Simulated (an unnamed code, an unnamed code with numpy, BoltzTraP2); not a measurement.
# Band extrema and thermoelectric coefficients of SiPbN2 (invented, chalcopyrite type), part 2 of 3

Wanted: the gap, valleys, effective masses and constant-relaxation-time transport of SiPbN2 (invented, chalcopyrite type).

unnamed code; DFT LDA, scalar-relativistic, plane waves, PAW.

So far, gap on the ground-state mesh (eV): step 3 (rough relaxation) 0.287; step 4 (relaxing the structure) 0.280; step 5 (tight relaxation) 0.285. The relaxed cell has a = 5.360, c = 7.322 Å (conventional setting).

### Step 9. Effective masses

The curvature is taken from levels at small steps around each extremum, in 13 directions and at two step lengths.

input.yaml reads:

```yaml
crystal:
  lattice:
    - [-2.680192372, 2.680192372, 3.6611532325]
    - [2.680192372, -2.680192372, 3.6611532325]
    - [2.680192372, 2.680192372, -3.6611532325]
  atoms:
    - { symbol: Pb, position: [0.0, 0.0, 0.0] }
    - { symbol: Pb, position: [0.75, 0.25, 0.5] }
    - { symbol: Si, position: [0.5, 0.5, 0.0] }
    - { symbol: Si, position: [0.25, 0.75, 0.5] }
    - { symbol: "N", position: [0.375, 0.7397510259, -0.1352489741] }
    - { symbol: "N", position: [0.875, 0.5102489741, 0.1352489741] }
    - { symbol: "N", position: [0.2602489741, 0.125, 0.6352489741] }
    - { symbol: "N", position: [0.4897510259, 0.625, 0.3647510259] }
kpoints:
  mp_grid: { grid: [10, 10, 10] }
hamiltonian:
  xc: lda
scf:
  occupations: { method: gaussian, width: 0.01 }
  n_extra_bands: 14
output:
  eigenvalues: true
  eigenstates:
    kpoints:
      - [0.0, 0.0, 0.0]
      - [-0.003412527, 0.003412527, 0.003412527]
      - [0.003412527, -0.003412527, 0.003412527]
      - [0.004661525, 0.004661525, -0.004661525]
      - [0.0, 0.0, 0.004826042]
      - [-0.004826042, 0.004826042, 0.0]
      - [0.000883175, 0.005709217, -0.000883175]
      - [-0.005709217, -0.000883175, 0.005709217]
      [... 151 more points cut here ...]
checkpoint:
  read: start.run
  write: ck
  compress: false
  write_wavefunctions: false
  write_every: 100000
```

Command:

```console
$ dft run input.yaml --threads 4 --pin off --max-ram 9216MiB --backend cpu --events-out ev --progress --plain --runs-dir out
```

The job ended after 9.1 s (4 threads of AMD EPYC 9R45, shared host; peak memory 0.71 GiB; 35 s of CPU time).

Numbers from this step:

```yaml
gap: 0.2847 eV
least_direct_gap_at_the_extrema: 0.9458 eV
```

Principal masses from central differences at 0.008 and 0.03 1/Å; none where several bands meet, where no mass tensor could be fitted or where the gap at the point is too small for a parabola. Band extrema:

```
      band       point      k1       k2       k3  valleys in the zone  degeneracy  E - E_VBM (eV)  direct gap there (eV)  m1 (m_e)  m2 (m_e)  m3 (m_e)  DOS mass of one valley (m_e)  conductivity mass (m_e)  non-parabolicity (1/eV)
conduction           Γ       0        0        0                    1           1          0.2847                  1.149     0.172     0.502     0.502                         0.351                    0.306                        -
   valence  Γ-S_0 0.77  0.2959  -0.2959   0.2959                    4           1               0                 0.9458     0.246     0.669      1.86                         0.674                    0.492                        -
   valence    Γ-M 0.74  0.3687   0.3687  -0.3687                    2           1         -0.2508                  2.603      0.74      2.61      2.61                          1.71                     1.42                        -
```

Cartesian directions of the cell. Directional masses, by row:

```
      band       point  branch from the edge  offset from the edge (eV)  m along 100 (m_e)  m along 010 (m_e)  m along 001 (m_e)  m along 110 (m_e)  m along 101 (m_e)  m along 011 (m_e)  m along 111 (m_e)
conduction           Γ                     1                          0              0.502              0.502              0.172              0.502              0.256              0.256              0.306
   valence  Γ-S_0 0.77                     1                          0              0.247              0.674               1.88              0.359              0.434              0.989              0.491
   valence    Γ-M 0.74                     1                          0               2.61               2.61               0.74               2.61               1.15               1.15               1.41
```

The band alignment (eV, zero at the valence-band maximum):

```
                    energy (eV)
      conduction Γ         0.28
valence Γ-S_0 0.77         0.00
  valence Γ-M 0.74        -0.25
```

The refined gap is 0.285 eV, within a few meV of the value on the ground-state mesh. Spin–orbit coupling is left out, and with these heavy atoms it can move the edges and change the masses.

### Step 10. Transport from the interpolated bands

The bands are interpolated by star functions and summed on a fine mesh. With rigid bands and one relaxation time τ, the Seebeck coefficient is free of τ and the conductivities scale with it.

This step: DFT LDA, scalar-relativistic, plane waves, PAW (unnamed code with numpy post-processing).

This step gave:

```yaml
hole_density_of_states_mass_at_300_k: 1.85 m_e, all valleys
electron_density_of_states_mass_at_300_k: 0.355 m_e, all valleys; rough where light
gap_used: 0.2847 eV
```

Rigid bands, constant relaxation time; rows that the mesh does not resolve are left out; y agrees with x. Transport, by row, the first 40 of 48 rows:

```
T (K)  doping (cm^-3, + holes)  mu - E_VBM (eV)  S x (uV/K)  S z (uV/K)  sigma/tau x (1/(Ω m s))  sigma/tau z (1/(Ω m s))  kappa_e/tau x (W/(m K s))  kappa_e/tau z (W/(m K s))  S² sigma/tau x (W/(m K² s))  S² sigma/tau z (W/(m K² s))  R_H, B along z (cm³/C)  Lorenz number (1e-8 V²/K²)  conductivity mass (m_e)  minority/majority carriers  mean S with tau ~ 1/DOS (uV/K)
  300                 -1.00e21           0.9633       -30.2       -31.7                  2.54e19                  1.11e20                    1.93e14                    8.19e14                      2.32e10                      1.12e11                -0.00618                        2.48                    0.522                    4.10e-18                            15.6
  300                 -3.00e20             0.69       -22.6       -28.6                  1.20e19                  4.04e19                    8.57e13                    2.94e14                       6.13e9                      3.31e10                 -0.0208                        2.41                    0.394                    5.40e-13                            -8.7
  300                 -1.00e20           0.4919         -49       -51.8                  4.88e18                  1.46e19                    3.37e13                    1.02e14                      1.17e10                      3.91e10                 -0.0623                        2.33                    0.347                     3.40e-9                           -28.2
  300                 -3.00e19           0.3754        -103      -102.8                  1.56e18                  4.61e18                    9.97e12                    2.97e13                      1.66e10                      4.87e10                  -0.208                        2.14                    0.328                     1.00e-6                             -71
  300                 -1.00e19           0.3173      -175.1      -174.1                  5.32e17                  1.58e18                    3.16e12                    9.36e12                      1.63e10                      4.78e10                  -0.624                        1.98                     0.32                     2.90e-5                          -134.3
  300                 -3.00e18           0.2749      -268.3      -267.8                  1.61e17                  4.79e17                    9.77e11                    2.73e12                      1.16e10                      3.44e10                   -2.07                        1.95                    0.317                     5.10e-4                          -223.1
  300                 -1.00e18           0.2433      -351.2      -358.5                  5.44e16                  1.61e17                    5.14e11                    9.35e11                       6.71e9                      2.07e10                   -6.08                        2.42                    0.315                      0.0051                          -312.2
  300                 -1.00e17           0.1908      -154.8      -499.8                  1.03e16                  2.28e16                    1.22e12                    3.85e11                       2.46e8                       5.70e9                   -14.4                        21.7                        -                        0.28                          -463.6
  300                  1.00e17            0.158         499      -351.4                  1.20e16                  8.01e15                    1.07e12                    7.84e11                       2.99e9                       9.90e8                    19.5                        30.4                        -                        0.28                          -404.8
  300                  1.00e18           0.1069       567.4       466.5                  7.16e16                  1.29e16                    5.78e11                    5.21e11                      2.30e10                       2.81e9                    4.94                        3.58                    0.544                      0.0054                             384
  300                  3.00e18           0.0783       478.5       454.2                  2.13e17                  3.62e16                    1.28e12                    3.36e11                      4.87e10                       7.47e9                    1.67                        2.09                    0.549                     6.00e-4                           404.4
  300                  1.00e19           0.0462       376.5       361.4                  7.07e17                  1.19e17                    4.10e12                    6.25e11                      1.00e11                      1.56e10                   0.503                        1.92                    0.551                     5.20e-5                           316.6
  300                  3.00e19           0.0151       284.9       269.9                  2.11e18                  3.53e17                    1.23e13                    1.75e12                      1.71e11                      2.57e10                   0.168                        1.93                    0.555                     5.20e-6                           227.1
  300                  1.00e20           -0.025       191.3       174.4                  6.90e18                  1.12e18                    4.18e13                    5.79e12                      2.52e11                      3.41e10                  0.0506                           2                    0.567                     3.30e-7                           135.6
  300                  3.00e20          -0.0759       120.4        99.4                  1.98e19                  2.94e18                    1.26e14                    1.65e13                      2.86e11                      2.91e10                   0.017                        2.12                    0.598                     1.60e-8                            68.2
  300                  1.00e21          -0.1635        64.3        43.9                  5.82e19                  6.53e18                    3.79e14                    4.75e13                      2.41e11                      1.26e10                 0.00506                        2.18                    0.688                    1.60e-10                            25.4
  600                 -1.00e21           0.9478       -55.4         -55                  2.55e19                  1.09e20                    4.20e14                    1.60e15                      7.84e10                      3.29e11                -0.00607                        2.54                     0.53                     2.30e-9                            29.2
  600                 -3.00e20             0.68       -46.9       -59.6                  1.16e19                  3.99e19                    1.64e14                    5.91e14                      2.56e10                      1.42e11                 -0.0211                        2.42                    0.401                     1.30e-6                           -15.1
  600                 -1.00e20           0.4801       -92.6       -99.6                  4.71e18                  1.44e19                    5.97e13                    1.91e14                      4.04e10                      1.43e11                 -0.0627                        2.18                    0.355                     1.90e-4                           -58.6
  600                 -3.00e19           0.3519      -161.4      -173.1                  1.54e18                  4.53e18                    2.55e13                    5.61e13                      4.00e10                      1.36e11                  -0.201                        2.35                    0.336                      0.0076                          -127.6
  600                 -1.00e19           0.2787      -161.6      -246.6                  6.18e17                  1.67e18                    3.41e13                    2.36e13                      1.62e10                      1.02e11                  -0.421                        5.26                        -                       0.086                          -199.7
  600                 -3.00e18           0.2342        -0.2      -289.8                  4.06e17                  8.19e17                    5.01e13                    1.88e13                        13000                      6.88e10                  -0.258                        12.2                        -                        0.43                          -248.5
  600                 -1.00e18           0.2189        99.4      -296.6                  3.90e17                  6.38e17                    5.28e13                    1.96e13                       3.86e9                      5.61e10                 -0.0479                        14.7                        -                        0.75                          -261.2
  600                 -1.00e17           0.2119       147.4      -296.7                  3.93e17                  5.70e17                    5.29e13                    2.04e13                       8.53e9                      5.02e10                  0.0579                        15.5                        -                        0.97                          -265.2
  600                  1.00e17           0.2103       157.9      -296.4                  3.94e17                  5.56e17                    5.28e13                    2.06e13                       9.82e9                      4.88e10                  0.0808                        15.6                        -                        0.97                          -265.8
  600                  1.00e18           0.2035       203.6      -293.2                  4.04e17                  4.99e17                    5.20e13                    2.17e13                      1.68e10                      4.29e10                   0.177                          16                        -                        0.75                          -267.8
  600                  3.00e18           0.1889       287.9      -274.8                  4.48e17                  4.03e17                    4.82e13                    2.46e13                      3.71e10                      3.04e10                    0.33                        15.5                        -                        0.44                          -264.6
  600                  1.00e19           0.1503       396.5      -117.2                  7.44e17                  2.72e17                    3.43e13                    3.30e13                      1.17e11                       3.74e9                   0.361                        9.63                        -                         0.1                          -174.5
  600                  3.00e19           0.0969       371.9       194.8                  1.89e18                  3.31e17                    3.01e13                    2.79e13                      2.61e11                      1.26e10                   0.165                        3.58                    0.626                       0.013                           102.7
  600                  1.00e20           0.0302         282       247.2                  6.06e18                  8.72e17                    6.70e13                    1.83e13                      4.82e11                      5.33e10                  0.0516                        1.95                    0.652                      0.0011                           188.3
  600                  3.00e20            -0.04       197.2       180.8                  1.74e19                  2.34e18                    1.88e14                    3.16e13                      6.77e11                      7.66e10                  0.0173                        1.82                    0.682                     9.70e-5                           127.2
  600                  1.00e21            -0.14         116       119.4                  5.09e19                  6.16e18                    5.68e14                    9.42e13                      6.84e11                      8.79e10                 0.00517                         1.9                    0.784                     4.20e-6                            52.6
  900                 -1.00e21           0.9243       -80.3       -75.6                  2.57e19                  1.05e20                    6.66e14                    2.26e15                      1.66e11                      5.98e11                -0.00598                        2.56                    0.542                     3.00e-6                            26.1
  900                 -3.00e20           0.6583       -77.7       -93.8                  1.11e19                  3.89e19                    2.52e14                    8.86e14                      6.71e10                      3.42e11                 -0.0214                        2.53                    0.415                     3.10e-4                           -24.3
  900                 -1.00e20           0.4593        -119      -141.7                  4.57e18                  1.42e19                    1.23e14                    2.94e14                      6.47e10                      2.85e11                 -0.0603                        2.57                    0.367                       0.012                           -84.5
  900                 -3.00e19           0.3309       -80.1      -205.3                  2.04e18                  5.31e18                    1.82e14                    1.25e14                      1.31e10                      2.24e11                  -0.102                        5.78                        -                        0.17                          -150.8
  900                 -1.00e19           0.2806        37.6      -230.6                  1.67e18                  3.31e18                    2.30e14                    1.05e14                       2.36e9                      1.76e11                 -0.0551                        9.43                        -                        0.55                          -181.3
  900                 -3.00e18           0.2625        97.5      -236.1                  1.65e18                  2.78e18                    2.39e14                    1.05e14                      1.57e10                      1.55e11                 -0.0209                        10.6                        -                        0.84                            -191
  900                 -1.00e18           0.2574         115        -237                  1.66e18                  2.64e18                    2.39e14                    1.06e14                      2.19e10                      1.48e11                 -0.0106                        10.9                        -                        0.94                          -193.4
  900                 -1.00e17           0.2552       122.8      -237.3                  1.66e18                  2.58e18                    2.40e14                    1.06e14                      2.50e10                      1.46e11                -0.00602                          11                        -                        0.99                          -194.4
```

Mean of the diagonal. Seebeck coefficient against p-type doping:

```
p-type doping (cm^-3)  300 K (μV/K)  600 K (μV/K)  900 K (μV/K)
               1.0e17           216           6.5           3.9
               1.0e18           534            38             9
               3.0e18           470           100          20.2
               1.0e19           371           225          57.2
               3.0e19           280           313           132
               1.0e20           186           270           227
               3.0e20           113           192           233
               1.0e21          57.5           117           165
```

(Part 2 of 3 ends here.)

[Launcher and loader lines and one remark on files are left out of these logs.]

[Logs are printed without paths, hosts, clocks, repeated set-up lines and the standing remarks that a program may print on its own settings, such as how far it seeks lower states.]

[Hosts, paths, dates, database ids (printed as entryN), source tags and the programs' standing remarks are cut or masked in the printed files.]
